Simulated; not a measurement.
## Y2ClO2F (built on the sites of a database entry of YOF): phonon inputs changed

Which inputs matter for the phonons of Y2ClO2F (built on the sites of a database entry of YOF), and which break the run?

Program: an electronic-structure code. Level of theory: DFT PBEsol, scalar-relativistic, plane waves, PAW. Results are calculated unless marked as measured.

Report form: the programs' logs are mostly left out.

The structure was built from a prototype and need not be the compound's stable phase.

## (1) Starting point

Symmetry: P-4m2, No. 115, tetragonal system. The conventional cell has a = 3.968 Å, b = 3.968 Å, c = 5.839 Å, α = 90.00°, β = 90.00°, γ = 90.00°. Nearest to Y lie 4 O at 2.26 Å and 2 F at 2.71 Å and 2 Cl at 2.71 Å. Nearest to O lie 4 Y at 2.26 Å. Nearest to F lie 4 Y at 2.71 Å. Nearest to Cl lie 4 Y at 2.71 Å. Farther neighbours and most contacts between anions are not listed.

## (2) Modes at Γ

The cell comes from relaxations at this level that are not shown. The zone centre comes first: it holds the modes that light can see, as far as symmetry allows. The response to a homogeneous field gives the Born charges and the dielectric tensor.

The input, input.yaml:

```yaml
crystal:
  lattice:
    - [3.9678556729, 0.0, 0.0]
    - [0.0, 3.9678556729, 0.0]
    - [0.0, 0.0, 5.8386826923]
  atoms:
    - { symbol: "Y", position: [0.5, 0.0, 0.6847744398] }
    - { symbol: "Y", position: [0.0, 0.5, 0.3152255602] }
    - { symbol: O, position: [0.0, 0.0, 0.5] }
    - { symbol: O, position: [0.5, 0.5, 0.5] }
    - { symbol: F, position: [0.5, 0.5, 0.0] }
    - { symbol: Cl, position: [0.0, 0.0, 0.0] }
kpoints:
  mp_grid: { grid: [6, 6, 4] }
hamiltonian:
  xc: pbesol
scf:
  occupations: { method: fixed }
output:
  eigenvalues: true
phonons:
  method: dfpt
  dielectric: true
  rigid_motions: translations
```

The run is started by

```sh
dft run input.yaml --threads 8 --pin off --max-ram 14336MiB --backend cpu --events-out ev --progress --plain --runs-dir out
```

The job ended after 44 s (8 threads of Arm Neoverse V2, shared host; peak memory 1.2 GiB; 5.2 min of CPU time).

Numbers from this step:

- gap on the k-mesh: 5.030 eV
- volume per atom: 15.32 Å³
- sum-rule residual before enforcement: 2.47e-4 eV/Å²
- miss of the charge sum rule: 0.002884 e
- estimated error of the dielectric tensor: 0.01048
- estimated error of the Born charges: 0.01700 e
- point group: -42m
- highest optical mode at the zone centre (no LO-TO term): 482.6 cm⁻¹
- lowest optical zone-centre mode: -131.3 cm⁻¹
- mean high-frequency dielectric constant: 3.844
- largest Born charge (third of the trace): 3.752 e
- top of the zone-centre spectrum with the field: 551.0 cm⁻¹

Without the LO-TO term. Patterns of degenerate modes are one choice out of their space. The modes at Γ (shares of kinetic energy by element, %) (negative means imaginary):

```csv
mode,frequency (cm⁻¹),symmetry,Y %,O %,F %,Cl %
1,-131.3,B2,5,8,81,6
2,0.0,acoustic,67,12,7,13
3,0.0,acoustic,67,12,7,13
4,0.0,acoustic,67,12,7,13
5,34.7,E,40,2,34,24
6,34.7,E,40,2,34,24
7,184.6,E,75,1,17,7
8,184.6,E,75,1,17,7
9,251.9,B2,22,14,4,60
10,263.5,A1,100,0,0,0
11,280.6,E,1,2,42,55
12,280.6,E,1,2,42,55
13,332.0,E,16,83,0,0
14,332.0,E,16,83,0,0
15,370.1,B2,2,80,4,14
16,476.3,B2,5,86,4,6
17,482.6,E,0,100,0,0
18,482.6,E,0,100,0,0
```

Displacements in mode 1 (-131.3 cm⁻¹), the largest set to 1:
```
Y1   0.00  0.00 -0.08
Y2   0.00  0.00 -0.08
O3   0.00  0.00 -0.16
O4   0.00  0.00  0.30
F5   0.00  0.00  1.00
Cl6  0.00  0.00 -0.20
```

Displacements in mode 7 (184.6 cm⁻¹), the largest set to 1:
```
Y1   0.84  0.00  0.00
Y2  -0.52  0.01  0.00
O3   0.30  0.00  0.00
O4   0.11  0.00  0.00
F5  -1.00 -0.01  0.00
Cl6 -0.46  0.00  0.00
```

Before it was imposed, the acoustic sum rule was missed by 2.5e-4 eV/Å² and the charge sum rule by 0.0029 e. Small misses are needed for a sound result but don't prove that mesh and cutoff are converged. The lowest optical mode is imaginary, 131.3i cm⁻¹, so the energy falls along it.

## (3) The dispersion

Stability and thermal properties need the whole zone. Linear response on a 2×2×2 q mesh gives force constants as far as a supercell of that size would, and the tensors from the zone-centre run are typed in so that the long-range dipole term is interpolated apart.

input.yaml, the sections that differ from step 2:

```yaml
phonons:
  method: dfpt
  qmesh: [2, 2, 2]
  temperatures: { t_max: 1000, t_step: 50 }
  qpath:
    path:
      - [[0.0, 0.0, 0.0], [0.0, 0.5, 0.0], [0.5, 0.5, 0.0], [0.0, 0.0, 0.0], [0.0, 0.0, 0.5], [0.0, 0.5, 0.5], [0.5, 0.5, 0.5], [0.0, 0.0, 0.5]]
      - [[0.0, 0.5, 0.0], [0.0, 0.5, 0.5]]
      - [[0.5, 0.5, 0.0], [0.5, 0.5, 0.5]]
    npoints: 10
  non_analytic_term:
    high_frequency_dielectric_tensor: [[3.918, 0.0, 0.0], [0.0, 3.918, 0.0], [0.0, 0.0, 3.6947]]
    born_effective_charges:
      - { species: "Y", tensor: [[4.1527, 0.0, 0.0], [0.0, 3.7287, 0.0], [0.0, 0.0, 3.375]] }
      - { species: "Y", tensor: [[3.7287, 0.0, 0.0], [0.0, 4.1527, 0.0], [0.0, 0.0, 3.375]] }
      - { species: O, tensor: [[-2.705, 0.0, 0.0], [0.0, -2.705, 0.0], [0.0, 0.0, -2.1348]] }
      - { species: O, tensor: [[-2.7014, 0.0, 0.0], [0.0, -2.7014, 0.0], [0.0, 0.0, -1.6788]] }
      - { species: F, tensor: [[-1.4844, 0.0, 0.0], [0.0, -1.4844, 0.0], [0.0, 0.0, -1.424]] }
      - { species: Cl, tensor: [[-0.9905, 0.0, 0.0], [0.0, -0.9905, 0.0], [0.0, 0.0, -1.5123]] }
    source: "zone-centre run at this cell"
# crystal, kpoints, hamiltonian, scf, output: as in step 2
```

Elapsed: 2.1 min, on 8 threads; peak memory 0.81 GiB.

Numbers from this step:

```yaml
sum_rule_residual_before_enforcement: 3.49e-5 eV/Å²
lowest_frequency_on_the_path: -158.7 cm⁻¹
highest_frequency_on_the_path_or_at_a_solved_wavevector: 565 cm⁻¹
lowest_mode_on_the_q_mesh_acoustic_modes_at_gamma_apart: -158.7 cm⁻¹
```

Frequencies (cm⁻¹) solved at each irreducible wavevector; negative means imaginary. Frequencies by wavevector, by row:

```csv
q in reciprocal lattice units,star,mode 1,mode 2,mode 3,mode 4,mode 16,mode 17,mode 18
0 0 0,1,-131.3,0,0,0,476.3,482.6,482.6
0 0 -0.5,1,-88.8,-88.8,110.1,117.2,482.2,482.2,551.1
0 -0.5 0,2,-131.3,95.7,110.6,133.2,416.3,502.3,521.2
0 -0.5 -0.5,2,-85.7,98.3,110.3,127.4,417.2,500.9,503.7
-0.5 -0.5 0,1,-158.7,-108,-108,143.6,383.7,563.9,563.9
-0.5 -0.5 -0.5,1,-104.2,-104.2,-89.3,155.6,374.6,565,565
```

Symmetry leaves 6 wavevectors to solve. The lowest mode among them, the acoustic zeros apart, lies at q = (-0.5, -0.5, 0) and is imaginary, 158.7i cm⁻¹, so the energy falls along it.

## (4) Test: the unrelaxed cell

The change under test: the unrelaxed cell. Away from rest the second derivatives are not those of a minimum. Against the base run the input also has its own field response in place of the typed tensors and a cap on SCF iterations.

The input, input.yaml:

```yaml
crystal:
  lattice:
    - [3.89203, 0.0, 0.0]
    - [0.0, 3.89203, 0.0]
    - [0.0, 0.0, 5.53159]
  atoms:
    - { symbol: "Y", position: [0.5, 0.0, 0.71147552] }
    - { symbol: "Y", position: [0.0, 0.5, 0.28852448] }
    - { symbol: O, position: [0.0, 0.0, 0.5] }
    - { symbol: O, position: [0.5, 0.5, 0.5] }
    - { symbol: F, position: [0.5, 0.5, 0.0] }
    - { symbol: Cl, position: [0.0, 0.0, 0.0] }
kpoints:
  mp_grid: { grid: [6, 6, 4] }
hamiltonian:
  xc: pbesol
scf:
  occupations: { method: fixed }
  max_iter: 50
output:
  eigenvalues: true
phonons:
  method: dfpt
  dielectric: true
  rigid_motions: translations
  qmesh: [2, 2, 2]
  temperatures: { t_max: 1000, t_step: 50 }
  qpath:
    path:
      - [[0.0, 0.0, 0.0], [0.0, 0.5, 0.0], [0.5, 0.5, 0.0], [0.0, 0.0, 0.0], [0.0, 0.0, 0.5], [0.0, 0.5, 0.5], [0.5, 0.5, 0.5], [0.0, 0.0, 0.5]]
      - [[0.0, 0.5, 0.0], [0.0, 0.5, 0.5]]
      - [[0.5, 0.5, 0.0], [0.5, 0.5, 0.5]]
    npoints: 10
```

Run time: 2.4 min. Hardware: 8 threads; peak memory 1.1 GiB; 18 min of CPU time.

The run finished. A setting was moved off its sound value on purpose, so it serves as a test and not as the result.

The fault put into the input: phonons at the unrelaxed input cell.

## (5) Test: a typed displacement of 0.0005 Å

The change under test: a typed displacement of 0.0005 Å. A short step drowns in force noise and a long one picks up anharmonic terms. Against the base run the input also has finite displacements, to which this key belongs, in place of linear response, in the unit cell and no typed dielectric and Born tensors.

The input, input.yaml:

```yaml
crystal:
  lattice:
    - [3.9678556729, 0.0, 0.0]
    - [0.0, 3.9678556729, 0.0]
    - [0.0, 0.0, 5.8386826923]
  atoms:
    - { symbol: "Y", position: [0.5, 0.0, 0.6847744398] }
    - { symbol: "Y", position: [0.0, 0.5, 0.3152255602] }
    - { symbol: O, position: [0.0, 0.0, 0.5] }
    - { symbol: O, position: [0.5, 0.5, 0.5] }
    - { symbol: F, position: [0.5, 0.5, 0.0] }
    - { symbol: Cl, position: [0.0, 0.0, 0.0] }
kpoints:
  mp_grid: { grid: [6, 6, 4] }
hamiltonian:
  xc: pbesol
scf:
  occupations: { method: fixed }
output:
  eigenvalues: true
phonons:
  method: fd
  supercell: [1, 1, 1]
  amplitude: 0.0005
```

Wall time 14 s (8 threads); peak memory 0.54 GiB; 1.8 min of CPU time.

Numbers from this step:

- sum-rule residual before enforcement: 8.90e-4 eV/Å²
- lowest optical zone-centre mode: -131.2 cm⁻¹

Without the LO-TO term. Patterns of degenerate modes are one choice out of their space. The modes at Γ (shares of kinetic energy by element, %) (negative means imaginary):

```csv
mode,frequency (cm⁻¹),symmetry,Y %,O %,F %,Cl %
1,-131.2,B2,5,8,81,6
2,0.0,acoustic,67,12,7,13
3,0.0,acoustic,67,12,7,13
4,0.0,acoustic,67,12,7,13
5,34.7,E,40,2,34,24
6,34.7,E,40,2,34,24
7,184.6,E,75,1,17,7
8,184.6,E,75,1,17,7
9,251.9,B2,22,14,4,60
10,263.5,A1,100,0,0,0
11,280.6,E,1,2,42,55
12,280.6,E,1,2,42,55
13,332.0,E,16,83,0,0
14,332.0,E,16,83,0,0
15,370.1,B2,2,80,4,14
16,476.3,B2,5,86,4,6
17,482.6,E,0,100,0,0
18,482.6,E,0,100,0,0
```

With finite displacements and a typed displacement of 0.0005 Å in place of linear response, the modes at Γ move by less than 0.1 cm⁻¹.

## (6) Results

| Quantity | Value |
| --- | --- |
| highest optical mode at the zone centre (no LO-TO term), base | 483 cm⁻¹ |
| lowest optical zone-centre mode, base | -131 cm⁻¹ |
| highest optical mode at the zone centre (no LO-TO term), a typed displacement of 0.0005 Å | 483 cm⁻¹ |
| lowest optical zone-centre mode, a typed displacement of 0.0005 Å | -131 cm⁻¹ |

What this shows: Of the tests that ran, the largest move (249.8 cm⁻¹) comes with the unrelaxed cell. With the unrelaxed cell the modes on the same q mesh, paired by rank, move by up to 249.8 cm⁻¹, and the result is not to be trusted. With finite displacements and a typed displacement of 0.0005 Å in place of linear response, the modes at Γ move by less than 0.1 cm⁻¹. The base run itself has imaginary modes: it ran to its end, but the structure is not a minimum. The q mesh stands for a supercell only 7.9 Å across, so branches between the solved wavevectors are rough. The program warns that the interpolation holds no quadrupole term, so branches close to Γ can be off in this crystal. The starting cell was built on a prototype and not taken from a measurement, so the phase need not exist. These are harmonic frequencies at zero temperature: anharmonic shifts, linewidths and thermal expansion are left out.

[Logs are printed without paths, hosts, clocks, repeated set-up lines and the standing remarks that a program may print on its own settings, such as how far it seeks lower states.]

[Hosts, paths, dates, database ids (printed as entryN), source tags and the programs' standing remarks are cut or masked in the printed files.]
